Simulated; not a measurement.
# Simulated STM of Cu(111)-(2x2)-Te, top site, part 3 of 4

Aim: Tersoff-Hamann images and vacuum spectra of Cu(111)-(2x2)-Te, top site.

Plane-wave DFT, PBEsol, built-in PAW (the session's first sound run).

So far, work function, upper face (eV): step 2 (relaxing the slab) 4.89; step 3 (images and spectra) 4.87.

**4. Another functional: hamiltonian.xc = "pbe"**

This step: plane-wave DFT, PBE, built-in PAW; Tersoff-Hamann images, but for the change named below.

The geometry is kept and the functional is PBE; other changes against the main runs: but for the change named below files.

Contents of input.yaml:

```yaml
crystal:
  lattice:
    - [5.1053109602, 0.0, 0.0]
    - [2.5526554801, 4.4213289857, 0.0]
    - [0.0, 0.0, 26.0061739527]
  atoms:
    - { symbol: Cu, position: [0.0, 0.0, 0.3268454643] }
    - { symbol: Cu, position: [0.0, 0.5, 0.3268454643] }
    - { symbol: Cu, position: [0.5, 0.0, 0.3268454643] }
    - { symbol: Cu, position: [0.5, 0.5, 0.3268454643] }
    - { symbol: Cu, position: [0.1666666667, 0.1666666667, 0.4069892977] }
    - { symbol: Cu, position: [0.1666666667, 0.6666666667, 0.4069892977] }
    - { symbol: Cu, position: [0.6666666667, 0.1666666667, 0.4069892977] }
    - { symbol: Cu, position: [0.6666666667, 0.6666666667, 0.4069892977] }
    - { symbol: Cu, position: [0.3333333333, 0.3333333333, 0.4872848241] }
    - { symbol: Cu, position: [0.3419338251, 0.8290330874, 0.4840995919] }
    - { symbol: Cu, position: [0.8290330874, 0.3419338251, 0.4840995919] }
    - { symbol: Cu, position: [0.8290330874, 0.8290330874, 0.4840995919] }
    - { symbol: Cu, position: [0.0, 0.0, 0.554343208] }
    - { symbol: Cu, position: [-0.0016506404, 0.5008253202, 0.5670548095] }
    - { symbol: Cu, position: [0.5008253202, -0.0016506404, 0.5670548095] }
    - { symbol: Cu, position: [0.5008253202, 0.5008253202, 0.5670548095] }
    - { symbol: Te, position: [0.0, 0.0, 0.6443018796] }
kpoints:
  mp_grid: { grid: [12, 12, 1] }
hamiltonian:
  xc: pbe
scf:
  occupations: { method: fermi_dirac, width: 0.05 }
  convergence: { dr2_threshold: 1.0e-09 }
  n_extra_bands: 33
efield:
  axis: 3
  dipole_correction: true
  ramp_position: 0.97
  ramp_width: 0.06
output:
  band_densities: [{ e_range: [-1.0, 0] }, { e_range: [0, 1.0] }]
  write_potential: true
  write_density: true
  volumetric_format: npy
```

The run is started by

```bash
$ dft run input.yaml --threads 4 --pin off --max-ram 12288MiB --backend cpu --events-out ev --progress --plain --runs-dir out
```

Numbers of over 12 decimals in the logs are rounded to 6 here.

Log:

```text
[...]
Crystal: 17 atoms, lattice volume = 587.018 Å³
Basis set: ecut = 420 eV, 11553 PW (Γ)
Bands: 193, of which v1, the nominal top of the filled ones, is band 160 counted from 1 (159 counted from 0)
Symmetry: 6 space group operations
[...]
k-points: 19 of 144 (time reversal used)
[...]
SCF iter   1: F=—  HF=-112979.465117 eV  |F-HF|=—  |Δ(HF+E_count)|=         —  Δρ=2.28e-3  dr2=6.27e-2  ethr=1.77e-3  p=-0.010 e·Å  D=-2.98e-3 V/Å  ΔV_dip=0.08 eV  dr2_dipole=3.51e-4  V_vac-E_F(+/−)=4.84/4.76 eV  ⟨swp⟩=6.9  Hψ=14880  notcnv=0  defer=308
[...]
SCF iter  13: F=-112979.486367 eV  HF=-112979.486367 eV  |F-HF|=7.39e-9  |Δ(HF+E_count)|=   1.53e-8  Δρ=4.38e-7  dr2=7.38e-10  ethr=1.00e-12  p=-0.005 e·Å  D=-1.59e-3 V/Å  ΔV_dip=0.04 eV  dr2_dipole=3.76e-12  V_vac-E_F(+/−)=4.83/4.78 eV  ⟨swp⟩=16.1  Hψ=21612  notcnv=0
SCF 1 converged in 13 iterations: F = -112979.486367 eV  dr2 = 7.38e-10
[...]
SCF converged after 13 iterations
Free energy (F): -112979.486367 eV
[...]
Internal energy: -112979.427122 eV  (E = F + TS)
E sigma→0 (E₀):  -112979.456745 eV
Entropy (-TS):   -0.059246 eV (-3.485 meV/atom)
Fermi energy:    2.913154 eV
Dipole field:    D = -0.001595 V/Å  (p = -0.005175 e·Å, saw-weighted, corrected)
Work function:   Φ+ = 4.8254 eV   Φ− = 4.7839 eV
[...]
--- Band table (eV; the first three rows and the last of 19) ---
  k-point 0: bands = [... 156 lower, 2.3428, 2.6637, 2.9255, 2.9255, 3.6574, 3.8649, 3.8649, 4.1147, ... 29 higher]
  k-point 1: bands = [... 156 lower, 2.3819, 2.5759, 2.7647, 2.9061, 3.2655, 3.6031, 3.7675, 4.1318, ... 29 higher]
  k-point 2: bands = [... 156 lower, 1.9915, 2.5273, 2.7532, 2.8663, 2.8943, 3.3890, 3.6689, 4.0041, ... 29 higher]
  k-point 18: bands = [... 156 lower, 1.7479, 1.7810, 1.7971, 2.8093, 2.8204, 3.3393, 4.8146, 4.8287, ... 29 higher]
--- Band densities, each state counted as filled ---
  window                                       electrons  max residual (eV)  cut levels
  e_range: [-1, 0]                              7.041667             3.7e-6           0
  e_range: [0, 1]                               4.847222             5.0e-5           0
```

Run time: 2.4 min. Hardware: 4 threads of Arm Neoverse V1, shared host; peak memory 3.7 GiB; 9.7 min of CPU time.

This step gave:

```
energy at zero smearing        : -112979.4567 eV
work function, upper face      : 4.825 eV
work function, lower face      : 4.784 eV
dipole along the normal        : -0.005175 e·Å
decay constant at -1 V         : 1.297 Å⁻¹
decay constant at +1 V         : 1.183 Å⁻¹
step between the vacuum levels : 0.04147 eV
```

Tip height over the top atom over a1 and a2. Constant current at the density 3.633e-04 e/Å^3, sample bias -1 V.

Values in Å, 12 rows by 16 columns, each cell a mean:
```
2.85 2.85 2.82 2.77 2.69 2.58 2.43 2.25 2.09 2.09 2.23 2.41 2.56 2.68 2.77 2.82
2.80 2.81 2.80 2.76 2.70 2.60 2.47 2.31 2.10 2.00 2.07 2.25 2.42 2.57 2.68 2.75
2.67 2.71 2.72 2.70 2.66 2.58 2.47 2.32 2.12 1.93 1.87 1.98 2.17 2.35 2.49 2.60
2.52 2.58 2.60 2.60 2.57 2.51 2.42 2.29 2.11 1.92 1.79 1.80 1.95 2.13 2.29 2.42
2.27 2.34 2.39 2.41 2.40 2.36 2.30 2.21 2.09 1.98 1.89 1.86 1.88 1.95 2.06 2.16
2.11 2.14 2.17 2.19 2.20 2.18 2.15 2.11 2.08 2.06 2.06 2.07 2.08 2.08 2.08 2.08
2.20 2.11 2.03 1.97 1.93 1.92 1.95 2.01 2.10 2.19 2.27 2.32 2.35 2.35 2.33 2.28
2.41 2.30 2.17 2.02 1.88 1.79 1.83 1.96 2.14 2.28 2.39 2.47 2.51 2.53 2.52 2.48
2.63 2.55 2.44 2.28 2.10 1.92 1.85 1.95 2.16 2.34 2.47 2.58 2.64 2.68 2.69 2.68
2.75 2.69 2.60 2.48 2.32 2.13 1.98 1.98 2.15 2.34 2.49 2.61 2.70 2.75 2.78 2.78
2.83 2.80 2.74 2.65 2.52 2.36 2.18 2.06 2.12 2.29 2.46 2.60 2.71 2.78 2.82 2.84
2.86 2.84 2.80 2.73 2.62 2.49 2.32 2.15 2.09 2.21 2.39 2.55 2.67 2.76 2.82 2.85
```
Columns: a1 from 0 to 0.944; rows upwards: a2 from 0 to 0.944.

Tip height over the top atom over a1 and a2. Constant current at the density 2.993e-04 e/Å^3, sample bias +1 V.

Values in Å, 12 rows by 16 columns, each cell a mean:
```
2.86 2.86 2.83 2.78 2.70 2.58 2.43 2.25 2.09 2.09 2.23 2.41 2.57 2.69 2.77 2.83
2.81 2.82 2.81 2.77 2.71 2.61 2.47 2.31 2.11 2.01 2.08 2.25 2.42 2.57 2.68 2.76
2.68 2.71 2.72 2.71 2.66 2.58 2.47 2.32 2.12 1.94 1.88 1.99 2.18 2.35 2.49 2.60
2.52 2.58 2.60 2.60 2.57 2.51 2.42 2.29 2.11 1.93 1.81 1.82 1.96 2.13 2.29 2.42
2.27 2.34 2.38 2.40 2.39 2.36 2.29 2.21 2.09 1.98 1.90 1.87 1.89 1.96 2.06 2.16
2.11 2.14 2.17 2.19 2.19 2.18 2.15 2.11 2.08 2.07 2.07 2.08 2.08 2.08 2.08 2.09
2.20 2.11 2.03 1.96 1.92 1.91 1.94 2.00 2.10 2.19 2.27 2.32 2.35 2.35 2.33 2.28
2.41 2.30 2.17 2.01 1.87 1.79 1.82 1.96 2.13 2.27 2.39 2.47 2.51 2.53 2.52 2.49
2.63 2.55 2.43 2.28 2.10 1.92 1.84 1.95 2.15 2.33 2.47 2.58 2.65 2.69 2.70 2.68
2.76 2.70 2.60 2.48 2.31 2.13 1.98 1.97 2.15 2.33 2.49 2.61 2.70 2.76 2.79 2.79
2.85 2.81 2.75 2.65 2.52 2.36 2.18 2.06 2.11 2.29 2.46 2.60 2.71 2.79 2.84 2.86
2.88 2.86 2.81 2.73 2.63 2.49 2.32 2.15 2.09 2.21 2.39 2.55 2.67 2.77 2.83 2.87
```
Columns: a1 from 0 to 0.944; rows upwards: a2 from 0 to 0.944.

The work function comes to 4.83 eV, -0.05 eV from the first level.

**5. Another functional: hamiltonian.xc = "lda"**

This step: plane-wave DFT, LDA, built-in PAW; Tersoff-Hamann images, but for the change named below.

The geometry is kept and the functional is LDA; other changes against the main runs: but for the change named below files.

input.yaml: that of step 4 with these lines changed.

```diff
@@ -26,3 +26,3 @@
 hamiltonian:
-  xc: pbe
+  xc: lda
 scf:
```

Log:

```text
[...]
Crystal: 17 atoms, lattice volume = 587.018 Å³
Basis set: ecut = 420 eV, 11553 PW (Γ)
Bands: 193, of which v1, the nominal top of the filled ones, is band 160 counted from 1 (159 counted from 0)
Symmetry: 6 space group operations
[...]
k-points: 19 of 144 (time reversal used)
[...]
SCF iter   1: F=—  HF=-111713.886993 eV  |F-HF|=—  |Δ(HF+E_count)|=         —  Δρ=1.25e-2  dr2=4.78e-1  ethr=1.77e-3  p=-0.010 e·Å  D=-2.98e-3 V/Å  ΔV_dip=0.08 eV  dr2_dipole=1.10e-2  V_vac-E_F(+/−)=5.18/5.10 eV  ⟨swp⟩=7.1  Hψ=15056  notcnv=0  defer=327
[...]
SCF iter  14: F=-111713.782854 eV  HF=-111713.782854 eV  |F-HF|=2.07e-9  |Δ(HF+E_count)|=   7.87e-9  Δρ=3.68e-7  dr2=4.96e-10  ethr=1.00e-12  p=0.010 e·Å  D=3.02e-3 V/Å  ΔV_dip=-0.08 eV  dr2_dipole=2.14e-11  V_vac-E_F(+/−)=5.06/5.14 eV  ⟨swp⟩=16.4  Hψ=16022  notcnv=0
SCF 1 converged in 14 iterations: F = -111713.782854 eV  dr2 = 4.96e-10
[...]
SCF converged after 14 iterations
Free energy (F): -111713.782854 eV
[...]
Internal energy: -111713.723309 eV  (E = F + TS)
E sigma→0 (E₀):  -111713.753082 eV
Entropy (-TS):   -0.059544 eV (-3.503 meV/atom)
Fermi energy:    2.568093 eV
Dipole field:    D = 0.003024 V/Å  (p = 0.009809 e·Å, saw-weighted, corrected)
Work function:   Φ+ = 5.0627 eV   Φ− = 5.1414 eV
[...]
--- Band table (eV; the first three rows and the last of 19) ---
  k-point 0: bands = [... 156 lower, 2.0180, 2.3391, 2.5980, 2.5980, 3.3176, 3.5245, 3.5245, 3.7182, ... 29 higher]
  k-point 1: bands = [... 156 lower, 2.0481, 2.2464, 2.4322, 2.5742, 2.9220, 3.2599, 3.4267, 3.7844, ... 29 higher]
  k-point 2: bands = [... 156 lower, 1.6568, 2.1826, 2.4121, 2.5266, 2.5634, 3.0415, 3.3278, 3.6583, ... 29 higher]
  k-point 18: bands = [... 156 lower, 1.3964, 1.4310, 1.4412, 2.4624, 2.4729, 2.9861, 4.4567, 4.4718, ... 29 higher]
--- Band densities, each state counted as filled ---
  window                                       electrons  max residual (eV)  cut levels
  e_range: [-1, 0]                              6.958333             3.4e-6           0
  e_range: [0, 1]                               5.097222             4.4e-4           0
```

It took 2.3 min on 4 threads; peak memory 3.6 GiB; 9.3 min of CPU time.

This step gave:

| Quantity | Value |
| --- | --- |
| energy at zero smearing | -111713.7531 eV |
| work function, upper face | 5.063 eV |
| work function, lower face | 5.141 eV |
| dipole along the normal | 0.009809 e·Å |
| decay constant at -1 V | 1.330 Å⁻¹ |
| decay constant at +1 V | 1.220 Å⁻¹ |
| step between the vacuum levels | -0.07865 eV |

Tip height over the top atom over a1 and a2. Constant current at the density 3.588e-04 e/Å^3, sample bias -1 V.

Ten even steps from '0' (1.79 Å) to '9' (2.86 Å):
```
999987654224567899
999988754323457889
999988764322346788
888887764311134677
778877654310013456
667776654310001345
455665544321001234
344444443222111222
223333332223333332
322211122234444444
443210012344556655
654310001345667776
765431001345677887
877643111346778888
988764322346788999
998875432345788999
999876542245678999
999987643234678999
```
Columns: a1 from 0 to 0.944; rows upwards: a2 from 0 to 0.944.

Tip height over the top atom over a1 and a2. Constant current at the density 2.964e-04 e/Å^3, sample bias +1 V.

Ten even steps from '0' (1.82 Å) to '9' (2.87 Å):
```
999987653223567899
999988754222457889
999988764311346788
888887764311134677
778877654310013456
667776654310001345
455665543211001123
334444433221111122
222333322222333322
322111112233444443
432110011234556655
654310001345667776
765431001345677887
877643111346778888
988764311346788999
998875422245788999
999876532235678999
999987643234678999
```
Columns: a1 from 0 to 0.944; rows upwards: a2 from 0 to 0.944.

The work function comes to 5.06 eV, +0.19 eV from the first level.

**6. A changed input**

This step: plane-wave DFT, PBEsol, built-in PAW; Tersoff-Hamann images.

A run with a changed input: it repeats the earlier run that gave the images with kpoints.mp_grid.grid from [12, 12, 1] to [4, 4, 1]; its output block differs too.

input.yaml: that of step 5 with these lines changed.

```diff
@@ -24,5 +24,5 @@
 kpoints:
-  mp_grid: { grid: [12, 12, 1] }
+  mp_grid: { grid: [4, 4, 1] }
 hamiltonian:
-  xc: lda
+  xc: pbesol
 scf:
```

Log:

```text
[...]
Crystal: 17 atoms, lattice volume = 587.018 Å³
Basis set: ecut = 420 eV, 11553 PW (Γ)
Bands: 193, of which v1, the nominal top of the filled ones, is band 160 counted from 1 (159 counted from 0)
Symmetry: 6 space group operations
[...]
k-points: 4 of 16 (time reversal used)
[...]
SCF iter   1: F=—  HF=-112317.717502 eV  |F-HF|=—  |Δ(HF+E_count)|=         —  Δρ=1.08e-2  dr2=6.54e-1  ethr=1.77e-3  p=-0.010 e·Å  D=-2.98e-3 V/Å  ΔV_dip=0.08 eV  dr2_dipole=6.56e-3  V_vac-E_F(+/−)=4.92/4.84 eV  ⟨swp⟩=6.8  Hψ=3137  notcnv=0  defer=68
[...]
SCF iter  15: F=-112317.625858 eV  HF=-112317.625858 eV  |F-HF|=1.02e-10  |Δ(HF+E_count)|=   6.33e-9  Δρ=3.77e-7  dr2=7.70e-10  ethr=1.00e-12  p=-0.003 e·Å  D=-1.06e-3 V/Å  ΔV_dip=0.03 eV  dr2_dipole=2.27e-11  V_vac-E_F(+/−)=4.79/4.77 eV  ⟨swp⟩=15.0  Hψ=3693  notcnv=0
SCF 1 converged in 15 iterations: F = -112317.625858 eV  dr2 = 7.70e-10
[...]
SCF converged after 15 iterations
Free energy (F): -112317.625858 eV
[...]
Internal energy: -112317.572887 eV  (E = F + TS)
E sigma→0 (E₀):  -112317.599373 eV
Entropy (-TS):   -0.052970 eV (-3.116 meV/atom)
Fermi energy:    2.869191 eV
Dipole field:    D = -0.001059 V/Å  (p = -0.003436 e·Å, saw-weighted, corrected)
Work function:   Φ+ = 4.7940 eV   Φ− = 4.7665 eV
[...]
--- Band table (eV) ---
  k-point 0: bands = [... 156 lower, 2.2416, 2.5855, 2.8539, 2.8539, 3.5883, 3.8060, 3.8060, 3.9987, ... 29 higher]
  k-point 1: bands = [... 156 lower, 1.9723, 2.0396, 2.6739, 2.7944, 3.1388, 3.1576, 3.5457, 3.6531, ... 29 higher]
  k-point 2: bands = [... 156 lower, 2.0141, 2.3618, 2.6337, 2.7810, 2.7994, 3.2699, 3.5530, 4.2199, ... 29 higher]
  k-point 3: bands = [... 156 lower, 1.4767, 1.9198, 1.9926, 2.3741, 3.0824, 3.4210, 4.2227, 4.9521, ... 29 higher]
--- Band densities, each state counted as filled ---
  window                                       electrons  max residual (eV)  cut levels
  e_range: [-1, 0]                              8.375000             2.2e-6           0
  e_range: [0, 1]                               5.625000             3.1e-4           0
```

It took 33 s on 4 threads; peak memory 2 GiB; 98 s of CPU time.

```
                                    quantity   this run  earlier run  difference
              work function, upper face (eV)      4.794        4.871      -0.077
              work function, lower face (eV)      4.766        4.908       -0.14
               dipole along the normal (e·Å)  -0.003436     0.004624     -0.0081
                decay constant at -1 V (Å⁻¹)      1.316        1.305       0.011
corrugation at -1 V, setpoint from 2.5 Å (Å)      1.121        1.146      -0.025
                decay constant at +1 V (Å⁻¹)      1.128        1.193      -0.065
corrugation at +1 V, setpoint from 2.5 Å (Å)     0.9451        1.096       -0.15
```

What moves beyond 0.01 in its unit (for the dipole 0.5 % and 5e-5 e·Å, for corrugations under 0.1 Å a tenth of their size): dipole along the normal (-0.00806 e·Å), corrugation at +1 V, setpoint from 2.5 Å (-0.151 Å), work function, lower face (-0.142 eV), work function, upper face (-0.0769 eV) and decay constant at +1 V (-0.0648 Å⁻¹), among others.

The change shows in the results, which are not taken further.

[end of part 3 of 4]

[Logs are printed without paths, hosts, clocks, repeated set-up lines and the standing remarks that a program may print on its own settings, such as how far it seeks lower states.]

[Hosts, paths, dates, database ids (printed as entryN), source tags and the programs' standing remarks are cut or masked in the printed files.]
